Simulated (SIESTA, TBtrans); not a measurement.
# 1 layer of Rh in Au(111), on the host's in-plane sites: electron transport, first of a series, part 2 of 2

How does the conductance change along a series of junctions, the first being 1 layer of Rh in Au(111), on the host's in-plane sites? The current runs along the third cell vector; the first and last atoms are layers of the leads.

SIESTA 5.4.2 and TBtrans 5.4.2; PBEsol, numerical atomic orbitals (DZP), PseudoDojo norm-conserving files converted to PSML; Green functions with half-infinite leads (the session's first sound run).

So far, conductance (G₀): step 4 (transmission at zero bias, 15 atoms, case layers 1) 0.656; step 6 (2 layers of Rh in Au(111), on the host's in-plane sites, case …) 0.542; step 8 (3 layers of Rh in Au(111), on the host's in-plane sites, case …) 0.680. Also open channels of the lead: 0.805 in steps 4, 6 and 8.

## 9. The junction at zero bias, 18 atoms, case layers 4

This step: PBEsol, numerical atomic orbitals (DZP), PseudoDojo norm-conserving files converted to PSML; periodic run of the junction (SIESTA 5.4.2).

System of this step: 4 layers of Rh in Au(111), on the host's in-plane sites. The cell holds 18 atoms: 14 Au and 4 Rh. Its edges and angles: a = 2.949 Å, b = 2.949 Å, c = 41.167 Å, α = 90.0°, β = 90.0°, γ = 60.0°. Regions: left electrode layer, 3 atoms (3 Au); scattering region, 12 atoms (8 Au and 4 Rh); right electrode layer, 3 atoms (3 Au). The structure's axis is c.

Changed here: layers 4.

File DEV.fdf:

```
SystemLabel DEV
NumberOfAtoms 18
NumberOfSpecies 2
%block ChemicalSpeciesLabel
  1 79 Au
  2 45 Rh
%endblock ChemicalSpeciesLabel
LatticeConstant 1.0 Ang
%block LatticeVectors
  2.948635 0.000000 0.000000
  1.474318 2.553593 0.000000
  0.000000 0.000000 41.167165
%endblock LatticeVectors
AtomicCoordinatesFormat Ang
%block AtomicCoordinatesAndAtomicSpecies
  0.000000 0.000000 1.203775 1
  1.474318 0.851198 3.611326 1
  2.948635 1.702395 6.018877 1
  0.000000 0.000000 8.426427 1
  1.474318 0.851198 10.833978 1
  2.948635 1.702395 13.241528 1
  0.000000 0.000000 15.377986 2
  1.474318 0.851198 17.243350 2
  2.948635 1.702395 19.108714 2
  0.000000 0.000000 20.974078 2
  1.474318 0.851198 23.110535 1
  2.948635 1.702395 25.518086 1
  0.000000 0.000000 27.925636 1
  1.474318 0.851198 30.333187 1
  2.948635 1.702395 32.740737 1
  0.000000 0.000000 35.148288 1
  1.474318 0.851198 37.555839 1
  2.948635 1.702395 39.963389 1
%endblock AtomicCoordinatesAndAtomicSpecies
XC.Functional GGA
XC.Authors PBEsol
PAO.BasisSize DZP
PAO.EnergyShift 0.01 Ry
PAO.SplitNorm 0.15
Mesh.Cutoff 300 Ry
ElectronicTemperature 300 K
Spin non-polarized
MaxSCFIterations 200
SCF.MustConverge true
SCF.DM.Tolerance 0.0001
SCF.H.Tolerance 0.001 eV
SCF.Mixer.Method Pulay
SCF.Mixer.Weight 0.05
SCF.Mixer.History 10
WriteMullikenPop 1
%block kgrid.MonkhorstPack
  10 0 0 0.0
  0 10 0 0.0
  0 0 2 0.0
%endblock kgrid.MonkhorstPack
%block TS.Elecs
  Left
  Right
%endblock TS.Elecs
%block TS.Elec.Left
  HS ELEC.TSHS
  DM-init bulk
  chemical-potential Left
  semi-inf-direction -A3
  electrode-position 1
  bulk true
  Eta 0.0001 eV
  Out-of-core true
  tbt.Out-of-core false
%endblock TS.Elec.Left
%block TS.Elec.Right
  HS ELEC.TSHS
  DM-init bulk
  chemical-potential Right
  semi-inf-direction +A3
  electrode-position end -1
  bulk true
  Eta 0.0001 eV
  Out-of-core true
  tbt.Out-of-core false
%endblock TS.Elec.Right
%block TS.ChemPots
  Left
  Right
%endblock TS.ChemPots
%block TS.ChemPot.Left
  mu V/2
  contour.eq
    begin
      C-Left
      T-Left
    end
%endblock TS.ChemPot.Left
%block TS.Contour.C-Left
  part circle
  from -130.0 eV + V/2 to -10 kT + V/2
  points 40
  method g-legendre
%endblock TS.Contour.C-Left
%block TS.Contour.T-Left
  part tail
  from prev to inf
  points 10
  method g-fermi
%endblock TS.Contour.T-Left
%block TS.ChemPot.Right
  mu -V/2
  contour.eq
    begin
      C-Right
      T-Right
    end
%endblock TS.ChemPot.Right
%block TS.Contour.C-Right
  part circle
  from -130.0 eV - V/2 to -10 kT - V/2
  points 40
  method g-legendre
%endblock TS.Contour.C-Right
%block TS.Contour.T-Right
  part tail
  from prev to inf
  points 10
  method g-fermi
%endblock TS.Contour.T-Right
TS.Elecs.Neglect.Principal true
TS.Contours.Eq.Pole 2.5 eV
%block TS.Contours.nEq
  neq
%endblock TS.Contours.nEq
%block TS.Contour.nEq.neq
  part line
  from -|V|/2 - 5 kT to |V|/2 + 5 kT
  delta 0.02 eV
  method mid-rule
%endblock TS.Contour.nEq.neq
Diag.ParallelOverK true
SaveElectrostaticPotential true
DM.UseSaveDM true
SolutionMethod diagon
TS.HS.Save true
```

Run with:

```
$ OMP_NUM_THREADS=1 mpirun -n 4 siesta DEV.fdf > s3.scf0.out
```

Run time: 2.8 min. Hardware: 4 MPI ranks of Arm Neoverse V1, shared host; peak memory 0.95 GiB.

Counted from each run's Fermi level, the end layer's on-site energies lie 0.0065 eV from those of the bulk electrode, a small step on average. The largest force on an atom between the electrode layers is 1.6 eV/Å, so this geometry lies well off its minimum at this level.

## 10. T(E) at 0 V, 18 atoms, case layers 4

This step: PBEsol, numerical atomic orbitals (DZP), PseudoDojo norm-conserving files converted to PSML; Hamiltonian of the periodic cell between leads' self-energies (TBtrans 5.4.2).

File TBT.fdf:

```
TS.Voltage 0 eV
TBT.HS DEV.TSHS
%block TBT.k
  18 0 0 0.0
  0 18 0 0.0
  0 0 1 0.0
%endblock TBT.k
%block TBT.Contour.line
  from -1.02 eV to 1.02 eV
  delta 0.04 eV
  method mid-rule
%endblock TBT.Contour.line
TBT.T.Bulk true
TBT.DOS.Gf true
TBT.T.Eig 0
TBT.Elecs.Eta 0.0001 eV
%include DEV.fdf
```

Run with:

```
$ OMP_NUM_THREADS=1 mpirun -n 4 tbtrans TBT.fdf > s3.tbt0.out
```

Elapsed: 54 s, on 4 MPI ranks; peak memory 0.21 GiB.

One spin. Table of transmission by energy, zero at the Fermi level:

```
energy (eV)  transmission
     -1.000         0.509
     -0.920         0.464
     -0.880         0.467
     -0.800         0.498
     -0.720         0.503
     -0.640         0.511
     -0.600         0.507
     -0.560         0.515
     -0.520         0.469
     -0.440         0.367
     -0.360         0.453
     -0.320         0.452
     -0.240         0.462
     -0.160         0.476
     -0.120         0.515
     -0.040         0.638
      0.000         0.572
      0.040         0.592
      0.120         0.659
      0.160         0.622
      0.240         0.641
      0.320         0.644
      0.360         0.643
      0.440         0.674
      0.520         0.733
      0.560         0.738
      0.600         0.702
      0.640         0.676
      0.720         0.602
      0.800         0.531
      0.880         0.558
      0.920         0.578
      1.000         0.591
```

The conductance is 0.596 G0, 9.1 % under that of the case layers 1. Per area that is a resistance of 0.00163 Ω µm², or 0.424 fΩ m² once the contact resistance of the lead's 0.8053 channels (thermal mean) is taken off.

## 11. Self-consistent junction, 0 V, 18 atoms, case layers 5

This step: PBEsol, numerical atomic orbitals (DZP), PseudoDojo norm-conserving files converted to PSML; periodic run of the junction (SIESTA 5.4.2).

System of this step: 5 layers of Rh in Au(111), on the host's in-plane sites. The cell holds 18 atoms: 13 Au and 5 Rh. Its edges and angles: a = 2.949 Å, b = 2.949 Å, c = 40.625 Å, α = 90.0°, β = 90.0°, γ = 60.0°. Regions: left electrode layer, 3 atoms (3 Au); scattering region, 12 atoms (7 Au and 5 Rh); right electrode layer, 3 atoms (3 Au). The structure's axis is c.

Changed here: layers 5.

DEV.fdf: that of step 9 with these lines changed.

```diff
@@ -11,3 +11,3 @@
   1.474318 2.553593 0.000000
-  0.000000 0.000000 41.167165
+  0.000000 0.000000 40.624978
 %endblock LatticeVectors
@@ -25,10 +25,10 @@
   0.000000 0.000000 20.974078 2
-  1.474318 0.851198 23.110535 1
-  2.948635 1.702395 25.518086 1
-  0.000000 0.000000 27.925636 1
-  1.474318 0.851198 30.333187 1
-  2.948635 1.702395 32.740737 1
-  0.000000 0.000000 35.148288 1
-  1.474318 0.851198 37.555839 1
-  2.948635 1.702395 39.963389 1
+  1.474318 0.851198 22.839442 2
+  2.948635 1.702395 24.975899 1
+  0.000000 0.000000 27.383450 1
+  1.474318 0.851198 29.791000 1
+  2.948635 1.702395 32.198551 1
+  0.000000 0.000000 34.606101 1
+  1.474318 0.851198 37.013652 1
+  2.948635 1.702395 39.421203 1
 %endblock AtomicCoordinatesAndAtomicSpecies
```

Run with:

```
$ OMP_NUM_THREADS=1 mpirun -n 4 siesta DEV.fdf > s4.scf0.out
```

The job ended after 2.7 min (4 MPI ranks; peak memory 0.96 GiB).

Counted from each run's Fermi level, the end layer's on-site energies lie 0.013 eV from those of the bulk electrode, a small step on average. The largest force on an atom between the electrode layers is 1.3 eV/Å, so this geometry lies well off its minimum at this level.

## 12. Transmission at zero bias, 18 atoms, case layers 5

This step: PBEsol, numerical atomic orbitals (DZP), PseudoDojo norm-conserving files converted to PSML; Hamiltonian of the periodic cell between leads' self-energies (TBtrans 5.4.2).

TBT.fdf is that of step 10.

Run with:

```
$ OMP_NUM_THREADS=1 mpirun -n 4 tbtrans TBT.fdf > s4.tbt0.out
```

It took 54 s on 4 MPI ranks; peak memory 0.22 GiB.

One spin. Transmission against energy, zero at the Fermi level:

energy (eV), transmission and a bar from the least value:
```
   -1.000      0.352 
   -0.920      0.414 ######
   -0.800      0.489 ############
   -0.720      0.520 ###############
   -0.600      0.480 ###########
   -0.520      0.481 ############
   -0.440      0.530 ################
   -0.320      0.534 ################
   -0.240      0.574 ####################
   -0.160      0.552 ##################
   -0.040      0.468 ##########
    0.000      0.538 #################
    0.040      0.604 #######################
    0.160      0.583 #####################
    0.240      0.581 #####################
    0.320      0.575 ####################
    0.440      0.587 #####################
    0.520      0.597 ######################
    0.600      0.651 ###########################
    0.640      0.685 ##############################
    0.720      0.633 #########################
    0.800      0.628 #########################
    0.920      0.628 #########################
    1.000      0.617 ########################
```

The conductance is 0.535 G0, 18 % under that of the case layers 1. Per area that is a resistance of 0.00182 Ω µm², or 0.609 fΩ m² once the contact resistance of the lead's 0.8053 channels (thermal mean) is taken off.

## 13. Self-consistent junction, 0 V, 18 atoms, case layers 6

This step: PBEsol, numerical atomic orbitals (DZP), PseudoDojo norm-conserving files converted to PSML; periodic run of the junction (SIESTA 5.4.2).

System of this step: 6 layers of Rh in Au(111), on the host's in-plane sites. The cell holds 18 atoms: 12 Au and 6 Rh. Its edges and angles: a = 2.949 Å, b = 2.949 Å, c = 40.083 Å, α = 90.0°, β = 90.0°, γ = 60.0°. Regions: left electrode layer, 3 atoms (3 Au); scattering region, 12 atoms (6 Au and 6 Rh); right electrode layer, 3 atoms (3 Au). The structure's axis is c.

Changed here: layers 6.

DEV.fdf: that of step 11 with these lines changed.

```diff
@@ -11,3 +11,3 @@
   1.474318 2.553593 0.000000
-  0.000000 0.000000 40.624978
+  0.000000 0.000000 40.082791
 %endblock LatticeVectors
@@ -26,9 +26,9 @@
   1.474318 0.851198 22.839442 2
-  2.948635 1.702395 24.975899 1
-  0.000000 0.000000 27.383450 1
-  1.474318 0.851198 29.791000 1
-  2.948635 1.702395 32.198551 1
-  0.000000 0.000000 34.606101 1
-  1.474318 0.851198 37.013652 1
-  2.948635 1.702395 39.421203 1
+  2.948635 1.702395 24.704806 2
+  0.000000 0.000000 26.841263 1
+  1.474318 0.851198 29.248814 1
+  2.948635 1.702395 31.656364 1
+  0.000000 0.000000 34.063915 1
+  1.474318 0.851198 36.471465 1
+  2.948635 1.702395 38.879016 1
 %endblock AtomicCoordinatesAndAtomicSpecies
```

Run with:

```
$ OMP_NUM_THREADS=1 mpirun -n 4 siesta DEV.fdf > s5.scf0.out
```

The job ended after 2.8 min (4 MPI ranks; peak memory 0.97 GiB).

Counted from each run's Fermi level, the end layer's on-site energies lie 0.018 eV from those of the bulk electrode, a small step on average. The largest force on an atom between the electrode layers is 1.4 eV/Å, so this geometry lies well off its minimum at this level.

## 14. Transmission at zero bias, 18 atoms, case layers 6

This step: PBEsol, numerical atomic orbitals (DZP), PseudoDojo norm-conserving files converted to PSML; Hamiltonian of the periodic cell between leads' self-energies (TBtrans 5.4.2).

TBT.fdf is that of step 12.

Run with:

```
$ OMP_NUM_THREADS=1 mpirun -n 4 tbtrans TBT.fdf > s5.tbt0.out
```

Wall time 54 s (4 MPI ranks); peak memory 0.23 GiB.

One spin. The transmission by energy, zero at the Fermi level:

```
energy (eV)  transmission
     -1.000         0.440
     -0.920         0.290
     -0.880         0.310
     -0.800         0.370
     -0.720         0.413
     -0.640         0.390
     -0.600         0.398
     -0.520         0.440
     -0.440         0.420
     -0.360         0.402
     -0.320         0.422
     -0.240         0.525
     -0.160         0.536
     -0.120         0.588
     -0.040         0.640
      0.000         0.622
      0.040         0.662
      0.120         0.604
      0.160         0.602
      0.240         0.528
      0.320         0.512
      0.360         0.520
      0.440         0.502
      0.520         0.564
      0.600         0.639
      0.640         0.629
      0.720         0.679
      0.760         0.683
      0.800         0.649
      0.880         0.607
      0.920         0.598
      1.000         0.584
```

The conductance is 0.634 G0, 3.3 % under that of the case layers 1. Per area that is a resistance of 0.00153 Ω µm², or 0.326 fΩ m² once the contact resistance of the lead's 0.8053 channels (thermal mean) is taken off.

## 15. Side by side

The series side by side:

```
    case  conductance (G₀)
layers 1            0.6558
layers 2            0.5423
layers 3            0.6803
layers 4            0.5958
layers 5            0.5352
layers 6            0.6339
```

The runs together. Table of transmission by energy, zero at the Fermi level:

| energy (eV) | layers 1 | layers 2 | layers 3 | layers 4 | layers 5 | layers 6 |
| --- | --- | --- | --- | --- | --- | --- |
| -1.000 | 0.476 | 0.472 | 0.474 | 0.509 | 0.352 | 0.440 |
| -0.920 | 0.503 | 0.484 | 0.518 | 0.464 | 0.414 | 0.290 |
| -0.800 | 0.506 | 0.553 | 0.460 | 0.498 | 0.489 | 0.370 |
| -0.760 | 0.525 | 0.562 | 0.478 | 0.481 | 0.519 | 0.413 |
| -0.680 | 0.492 | 0.583 | 0.466 | 0.506 | 0.468 | 0.418 |
| -0.600 | 0.481 | 0.558 | 0.460 | 0.507 | 0.480 | 0.398 |
| -0.520 | 0.479 | 0.556 | 0.477 | 0.469 | 0.481 | 0.440 |
| -0.400 | 0.509 | 0.550 | 0.492 | 0.401 | 0.524 | 0.430 |
| -0.360 | 0.525 | 0.558 | 0.483 | 0.453 | 0.527 | 0.402 |
| -0.280 | 0.503 | 0.567 | 0.516 | 0.447 | 0.558 | 0.457 |
| -0.200 | 0.544 | 0.551 | 0.624 | 0.440 | 0.515 | 0.548 |
| -0.120 | 0.568 | 0.551 | 0.674 | 0.515 | 0.460 | 0.588 |
| 0.000 | 0.673 | 0.546 | 0.678 | 0.572 | 0.538 | 0.622 |
| 0.120 | 0.711 | 0.464 | 0.673 | 0.659 | 0.600 | 0.604 |
| 0.160 | 0.716 | 0.442 | 0.661 | 0.622 | 0.583 | 0.602 |
| 0.200 | 0.716 | 0.427 | 0.654 | 0.601 | 0.589 | 0.560 |
| 0.280 | 0.690 | 0.416 | 0.629 | 0.670 | 0.598 | 0.540 |
| 0.400 | 0.676 | 0.447 | 0.653 | 0.670 | 0.576 | 0.492 |
| 0.480 | 0.696 | 0.466 | 0.602 | 0.698 | 0.581 | 0.545 |
| 0.520 | 0.693 | 0.503 | 0.600 | 0.733 | 0.597 | 0.564 |
| 0.600 | 0.676 | 0.592 | 0.602 | 0.702 | 0.651 | 0.639 |
| 0.680 | 0.651 | 0.626 | 0.605 | 0.643 | 0.682 | 0.672 |
| 0.800 | 0.659 | 0.653 | 0.583 | 0.531 | 0.628 | 0.649 |
| 0.920 | 0.679 | 0.677 | 0.571 | 0.578 | 0.628 | 0.598 |
| 1.000 | 0.684 | 0.681 | 0.569 | 0.591 | 0.617 | 0.584 |

## 16. The series

This step: conductance over a series of junctions (SIESTA post-processed).

The members are gathered to read the trend.

Conductance against layers:

```
layers  conductance (G0 = 2e²/h, a cell)
  1.00                             0.656
  2.00                             0.542
  3.00                             0.680
  4.00                             0.596
  5.00                             0.535
  6.00                             0.634
```

## 17. What came out

```
conductance, layers 1 : 0.656 G₀
conductance, layers 6 : 0.634 G₀
```

In words: The conductance goes from 0.656 to 0.634 G0 as the number of layers goes from 1 to 6, not monotonically: its largest value, 0.680 G0, lies at 3 and its least, 0.535 G0, at 5. In the case layers 1 the junction passes 81 % of what the lead's channels allow. The geometry stands as built, unrelaxed; at zero bias the first case bears forces up to 0.89 eV/Å on atoms away from the electrode layers. In the case layers 5 T(E) doesn't run one way near the Fermi level; it lies from 0.46 to 0.60 within 0.08 eV. The transverse mesh and the energy step were not refined, so the conductance is not shown to be converged. The film keeps the host's in-plane lattice and layer stacking, a strained phase that need not be stable. Spin-orbit coupling is left out. Of the session's 22 records, 8 are not shown: repeated electrode runs and relaxations, cycles of the same form as earlier ones, some side tests of settings, or summaries that rest on unsound runs.

[Logs are printed without paths, hosts, clocks, repeated set-up lines and the standing remarks that a program may print on its own settings, such as how far it seeks lower states.]

[Hosts, paths, dates, database ids (printed as entryN), source tags and the programs' standing remarks are cut or masked in the printed files.]
